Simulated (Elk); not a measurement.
# Polar Kerr effect of MnAu

Aim: the polar Kerr rotation of MnAu from the optical conductivity tensor.

Main program and level: Elk 11.2.3 (patched build); LDA (Perdew-Wang); all-electron APW+lo, Dirac cores, scalar-relativistic bands with second-variational spin-orbit coupling.

## Step 1: Set-up

It takes space group Pm-3m (No. 221, cubic). The conventional cell has a = 3.208 Å, b = 3.208 Å, c = 3.208 Å, α = 90.00°, β = 90.00°, γ = 90.00°. Nearest to Mn lie 8 Au at 2.78 Å. Nearest to Au lie 8 Mn at 2.78 Å. Farther neighbours are not listed.

The cell comes from a database of computed structures and need not be the stable phase.

## Step 2: Ground state with spin–orbit coupling

In a ferromagnet the Kerr effect comes from exchange splitting and spin–orbit coupling together. The parallel order is imposed here; no other order was tried.

In this input [111] lies along z, the axis of the moments and of the light.

The last three numbers of an atom's line are a seed field in its sphere. It points against the wanted moment and shrinks by the factor reducebf each loop.

The input, elk.in:

```
tasks
  0
  15
  33
  73

xctype
  3

rgkmax
  7.0

nempty
  14

swidth
  0.003

reducebf
  0.5

epsengy
  1e-05

maxscl
  100

lmaxi
  3

spinpol
  .true.

spinorb
  .true.

cmagz
  .true.

sppath
  './'

avec
  4.78077849060 -1.28100573576 3.49977275486
  -1.28100573576 4.78077849060 3.49977275486
  -3.49977275486 -3.49977275486 3.49977275486

atoms
  2
  'Mn.in'
  1
  0.5000000000 0.5000000000 0.5000000000   0.000000 0.000000 -0.175000
  'Au.in'
  1
  0.0000000000 0.0000000000 0.0000000000   0.000000 0.000000 0.000000

ngridk
  8 8 8

plot3d
  0 0 0
  1 0 0
  0 1 0
  0 0 1
  17 17 17
```

The run is started by

```console
> OMP_NUM_THREADS=2 elk
```

Numbers of over 12 decimals in the logs are rounded to 6 here.

Output:

```text
Warning(chksvso): spin-orbit splittings by the second variation are low [figures from our tests cut]: local-orbitals by j (lorbdm 7 and 8, zora) mend levels alone

--- INFO.OUT ---
┌─────────────────────────┐
│ Elk code version 11.2.3 │
└─────────────────────────┘

All units are atomic (Hartree, Bohr, etc.)

┌─────────────────────────────────────────────────┐
│ Ground-state run starting from atomic densities │
└─────────────────────────────────────────────────┘

Lattice vectors :
   4.780778491      -1.281005736       3.499772755
  -1.281005736       4.780778491       3.499772755
  -3.499772755      -3.499772755       3.499772755

Species : 1 (Mn)
 parameters loaded from : Mn.in
 name : manganese
 nuclear charge    :   -25.00000000
 electronic charge :    25.00000000
 atomic mass :    100145.9370
 muffin-tin radius :    2.399842676
 number of radial points in muffin-tin :    497
 inner part over the whole radius :   0.9798535987E-02
 number on inner part of muffin-tin    :    350
 approximate nuclear radius :   0.7074591925E-04
 number of mesh points to nuclear radius :    165
 atomic positions (lattice), magnetic fields (Cartesian) :
  1 :   0.00000000  0.00000000  0.00000000    0.00000000  0.00000000 -0.17500000

Species : 2 (Au)
 parameters loaded from : Au.in
 name : gold
 nuclear charge    :   -79.00000000
 electronic charge :    79.00000000
 atomic mass :    359048.0562
 muffin-tin radius :    2.799816456
 number of radial points in muffin-tin :    697
 inner part over the whole radius :   0.9813267011E-02
 number on inner part of muffin-tin    :    500
 approximate nuclear radius :   0.1033733540E-03
 number of mesh points to nuclear radius :    262
 atomic positions (lattice), magnetic fields (Cartesian) :
  1 :   0.50000000  0.50000000  0.50000000    0.00000000  0.00000000  0.00000000

Total number of atoms per unit cell :    2
Total muffin-tin volume :    149.8286900
 ratio of muffin-tin to unit cell volume :   0.6726568398

Spin treatment :
 spin-polarised
 spin-orbit coupling
 global magnetic field (Cartesian) :    0.000000000       0.000000000       0.000000000
 collinear magnetisation in z-direction

Number of Bravais lattice symmetries :   48
Number of crystal symmetries         :    6
Crystal has inversion symmetry
Real symmetric eigensolver will be used

k-point grid :      8     8     8
k-point offset :    0.000000000       0.000000000       0.000000000
k-point set is reduced with full crystal symmetry group
Total number of k-points :       90

Muffin-tin radius times maximum |G+k| :    7.000000000
 using average radius
Maximum |G+k| for APW functions       :    2.692484189
Maximum (1/2)|G+k|²                   :    3.624735553
Maximum |G| for potential and density :    12.00000000
Constant for pseudocharge density :    8
 order of it for each species :   15  15
 order of it for pair densities of each species (exact exchange by exxq0 0: 15) :    8  11
Radial integration step length :    1

G-vector grid sizes :     24    24    24
Number of G-vectors :     6619

Maximum angular momentum used for
 APW functions            :    8
 outer part of muffin-tin :    6
 inner part of muffin-tin :    3

Number of empty states         :     28
Total number of valence states :    104
Total number of core states    :     58

Third-order local-orbitals added for an l without core states : T
Total number of local-orbitals :     61

Exchange-correlation functional :      3     0     0
 Perdew-Wang/Ceperley-Alder, Phys. Rev. B 45, 13244 (1992)
 gradient requirement :    0
 local density approximation (LDA)

Smearing type :    3
 Fermi-Dirac
Smearing width :   0.3000000000E-02
Effective electronic temperature (K) :    947.3250744

Mixing type :    3
 Broyden mixing, J. Phys. A: Math. Gen. 17, L317 (1984)

Kohn-Sham potential initialised from atomic data

┌──────────────────────────────┐
│ Self-consistent loop started │
└──────────────────────────────┘

┌─────────────────┐
│ Loop number : 1 │
└─────────────────┘

Energies :
 Fermi                       :     0.108256
 sum of occupied eigenvalues :     -12392.043855781
 electron kinetic            :      23026.877372391
 core electron kinetic       :      22033.361657326
 Coulomb                     :     -42815.553931808
 Coulomb potential           :     -34917.080080157
 nuclear-nuclear             :     -1868.1406929691
 electron-nuclear            :     -47024.270207748
 Hartree                     :      6076.8569689093
 Madelung                    :     -25357.013891730
 xc potential                :     -501.71194313275
 xc effective B-field        :    -0.135640
 external B-field            :      0.000000
 exchange                    :     -394.20799976460
 correlation                 :     -10.376917621698
 electron entropic           :    -0.32137090317833E-02
 total energy                :     -20193.264690513
 (external B-field energy excluded from total)

Density of states at Fermi energy :    111.2222149
 (states/Hartree/unit cell)

Estimated indirect band gap :   0.6227783510E-03
 from k-point 43 to k-point 60
Estimated direct band gap   :   0.2525917537E-02
 at k-point 71

Charges :
 core                        :    58.00000000
 valence                     :    46.00000000
 interstitial                :    2.103302966
 muffin-tins (core leakage)
  species : 1 (Mn)
   atom 1                    :    24.78666460     ( -0.3595670586E-05)
  species : 2 (Au)
   atom 1                    :    77.11003244     (  0.1063272812E-03)
 total in muffin-tins        :    101.8966970
 total calculated charge     :    103.9986129
 total charge                :    104.0000000
 error                       :   0.1387137773E-02

Moments :
 interstitial                :   0.2770395055E-01
 muffin-tins
  species : 1 (Mn)
   atom 1                    :    2.778417367
  species : 2 (Au)
   atom 1                    :   0.3377107846
 total in muffin-tins        :    3.116128152
 total moment                :    3.143832102

[... earlier loops left out ...]

┌──────────────────┐
│ Loop number : 18 │
└──────────────────┘

Energies :
 Fermi                       :     0.264655
 sum of occupied eigenvalues :     -12387.197968527
 electron kinetic            :      23039.460875669
 core electron kinetic       :      22034.983282487
 Coulomb                     :     -42828.358355028
 Coulomb potential           :     -34889.118962843
 nuclear-nuclear             :     -1868.1406929691
 electron-nuclear            :     -47078.375253555
 Hartree                     :      6118.1575914960
 Madelung                    :     -25383.798873607
 xc potential                :     -537.29109258074
 xc effective B-field        :    -0.248789
 external B-field            :      0.000000
 exchange                    :     -394.67257401973
 correlation                 :     -10.374496542505
 electron entropic           :    -0.10908331069745E-02
 total energy                :     -20193.945640754
 (external B-field energy excluded from total)

Density of states at Fermi energy :    35.61320519
 (states/Hartree/unit cell)

Estimated indirect band gap :   0.2467008797E-03
 from k-point 53 to k-point 59
Estimated direct band gap   :   0.5107514590E-02
 at k-point 51

Charges :
 core                        :    58.00000000
 valence                     :    46.00000000
 interstitial                :    1.934580213
 muffin-tins (core leakage)
  species : 1 (Mn)
   atom 1                    :    23.63962635     ( -0.3595670563E-05)
  species : 2 (Au)
   atom 1                    :    78.42579344     (  0.9201591782E-04)
 total in muffin-tins        :    102.0654198
 total calculated charge     :    103.9987923
 total charge                :    104.0000000
 error                       :   0.1207652135E-02

Moments :
 interstitial                :   0.1156903377
 muffin-tins
  species : 1 (Mn)
   atom 1                    :    3.775222920
  species : 2 (Au)
   atom 1                    :   0.7327825910E-01
 total in muffin-tins        :    3.848501179
 total moment                :    3.964191516

┌──────────────────────────────┐
│ Self-consistent loop stopped │
└──────────────────────────────┘

Wrote STATE.OUT
```

Wall time 3.2 min (2 threads of Arm Neoverse V1, shared host); peak memory 0.17 GiB.

Read from the output:

| Quantity | Value |
| --- | --- |
| density of states at the Fermi level | 1.309 states/eV/cell |
| moment between the spheres | 0.1157 μB |
| magnetization | 3.964 μB |
| final state | ferromagnetic |
| largest moment | 3.775 μB |

After 18 cycles the largest moment stands at 3.78 μB.

Orbital moment <L> in the sphere by atom:

| atom | x (μB) | y (μB) | z (μB) | size |
| --- | --- | --- | --- | --- |
| Mn1 | 0.0000 | 0.0000 | -0.0135 | 0.0135 |
| Au2 | 0.0000 | 0.0000 | 0.0336 | 0.0336 |

## Step 3: States and momentum matrix elements on a finer mesh

Optical spectra need more k points than the density, so the states are solved once on a finer mesh in the saved potential.

elk.in, as its differences from that of step 2:

```diff
@@ -1,6 +1,4 @@
 tasks
-  0
-  15
-  33
-  73
+  1
+  120
 
@@ -25,3 +23,3 @@
 maxscl
-  100
+  1
 
@@ -51,3 +49,3 @@
   1
-  0.5000000000 0.5000000000 0.5000000000   0.000000 0.000000 -0.175000
+  0.5000000000 0.5000000000 0.5000000000   0.000000 0.000000 -0.000175
   'Au.in'
@@ -57,9 +55,2 @@
 ngridk
-  8 8 8
-
-plot3d
-  0 0 0
-  1 0 0
-  0 1 0
-  0 0 1
-  17 17 17
+  12 12 12
```

The run is started by

```console
> OMP_NUM_THREADS=2 elk
```

Output:

```text
Warning(chksvso): spin-orbit splittings by the second variation are low [figures from our tests cut]: local-orbitals by j (lorbdm 7 and 8, zora) mend levels alone

--- INFO.OUT ---
┌─────────────────────────┐
│ Elk code version 11.2.3 │
└─────────────────────────┘

All units are atomic (Hartree, Bohr, etc.)

┌──────────────────────────────────────────┐
│ Ground-state run resuming from STATE.OUT │
└──────────────────────────────────────────┘

Lattice vectors :
   4.780778491      -1.281005736       3.499772755
  -1.281005736       4.780778491       3.499772755
  -3.499772755      -3.499772755       3.499772755

Species : 1 (Mn)
 muffin-tin radius :    2.399842676
 atomic positions (lattice), magnetic fields (Cartesian) :
  1 :   0.00000000  0.00000000  0.00000000    0.00000000  0.00000000  0.00000000

Species : 2 (Au)
 muffin-tin radius :    2.799816456
 atomic positions (lattice), magnetic fields (Cartesian) :
  1 :   0.50000000  0.50000000  0.50000000    0.00000000  0.00000000  0.00000000

Total number of atoms per unit cell :    2
Total muffin-tin volume :    149.8286900
 ratio of muffin-tin to unit cell volume :   0.6726568398

Spin treatment :
 spin-polarised
 spin-orbit coupling
 global magnetic field (Cartesian) :    0.000000000       0.000000000       0.000000000
 collinear magnetisation in z-direction

Number of Bravais lattice symmetries :   48
Number of crystal symmetries         :    6
Crystal has inversion symmetry
Real symmetric eigensolver will be used

k-point grid :     12    12    12
k-point offset :    0.000000000       0.000000000       0.000000000
k-point set is reduced with full crystal symmetry group
Total number of k-points :      294

Muffin-tin radius times maximum |G+k| :    7.000000000
[...]
Reached self-consistent loops maximum

Energies :
 Fermi                       :     0.264218
 sum of occupied eigenvalues :     -12387.197777593
 electron kinetic            :      23039.461337952
 core electron kinetic       :      22034.983239037
 Coulomb                     :     -42828.358451899
 Coulomb potential           :     -34889.116583766
 nuclear-nuclear             :     -1868.1406929691
 electron-nuclear            :     -47078.381151597
 Hartree                     :      6118.1633926677
 Madelung                    :     -25383.800160016
 xc potential                :     -537.29229690939
 xc effective B-field        :    -0.251685
 external B-field            :      0.000000
 exchange                    :     -394.67307382382
 correlation                 :     -10.374163489835
 electron entropic           :    -0.11721183134803E-02
 total energy                :     -20193.945523378
 (external B-field energy excluded from total)

Density of states at Fermi energy :    39.39495285
 (states/Hartree/unit cell)

Estimated indirect band gap :   0.2891492491E-03
 from k-point 266 to k-point 219
Estimated direct band gap   :   0.2440327819E-02
 at k-point 266

Charges :
 core                        :    58.00000000
 valence                     :    46.00000000
 interstitial                :    1.935851730
 muffin-tins (core leakage)
  species : 1 (Mn)
   atom 1                    :    23.63648428     ( -0.3595670506E-05)
  species : 2 (Au)
   atom 1                    :    78.42766399     (  0.9201596232E-04)
 total in muffin-tins        :    102.0641483
 total calculated charge     :    103.9988050
 total charge                :    104.0000000
 error                       :   0.1194952559E-02

Moments :
 interstitial                :   0.1205156103
 muffin-tins
  species : 1 (Mn)
   atom 1                    :    3.798366524
  species : 2 (Au)
   atom 1                    :   0.8603033802E-01
 total in muffin-tins        :    3.884396862
 total moment                :    4.004912472

┌──────────────────────────────┐
│ Self-consistent loop stopped │
└──────────────────────────────┘
```

Wall time 96 s (2 threads); peak memory 0.34 GiB; 3.2 min of CPU time.

Read from the output:

```
magnetization  : 4.005 μB
largest moment : 3.798 μB
```

## Step 4: Optics with a broadening of 0.20 eV

The broadening stands for the lifetime of the excited states; it lowers and widens the peaks.

elk.in, as its differences from that of step 3:

```diff
@@ -1,4 +1,4 @@
 tasks
-  1
-  120
+  121
+  122
 
@@ -14,3 +14,3 @@
 swidth
-  0.003
+  0.0075
 
@@ -23,3 +23,3 @@
 maxscl
-  1
+  100
 
@@ -36,2 +36,5 @@
   .true.
+
+intraband
+  .false.
 
@@ -56 +59,10 @@
   12 12 12
+
+wplot
+  240 100 0
+  0.00000 0.30000
+
+optcomp
+  1 1
+  1 2
+  3 3
```

The run is started by

```console
> OMP_NUM_THREADS=2 elk
```

Output:

```text
┌─────────────────────────────────┐
│ Elk code version 11.2.3 started │
└─────────────────────────────────┘

┌────────────────────┐
│ Current task : 121 │
└────────────────────┘

Info(checkmt): changed muffin-tin radius of species 1 (Mn) from   2.4000 to   2.3998
Info(checkmt): changed muffin-tin radius of species 2 (Au) from   2.8000 to   2.7998

Info(findsymcrys): atomic basis shift (lattice) :
  0.5000000000      0.5000000000      0.5000000000
See GEOMETRY.OUT for new atomic positions

Info(dielectric):
 dielectric tensor written to EPSILON_ij.OUT
 optical conductivity written to SIGMA_ij.OUT
 for components
  i = 1, j = 1
  i = 1, j = 2
  i = 3, j = 3

┌────────────────────┐
│ Current task : 122 │
└────────────────────┘

Warning(chksvso): spin-orbit splittings by the second variation are low [figures from our tests cut]: local-orbitals by j (lorbdm 7 and 8, zora) mend levels alone

Info(dielectric):
 dielectric tensor written to EPSILON_ij.OUT
 optical conductivity written to SIGMA_ij.OUT
 for components
  i = 1, j = 1
  i = 1, j = 2

Info(moke):
 complex Kerr angle in degrees written to KERR.OUT

┌──────────────────┐
│ Elk code stopped │
└──────────────────┘
```

Elapsed: 92 s, on 2 threads; peak memory 0.05 GiB; 3.1 min of CPU time.

(Part 1 of 2 ends here.)

[Logs and program files are shortened in this print: banners, set-up blocks, solver, clock and traceback lines can be left out without a mark of their own.]

[Logs are printed without paths, hosts, clocks, repeated set-up lines and the standing remarks that a program may print on its own settings, such as how far it seeks lower states.]

[Hosts, paths, dates, database ids (printed as entryN), source tags and the programs' standing remarks are cut or masked in the printed files.]

[Where a cell is said to come from a database of computed structures, the database is the Materials Project.]
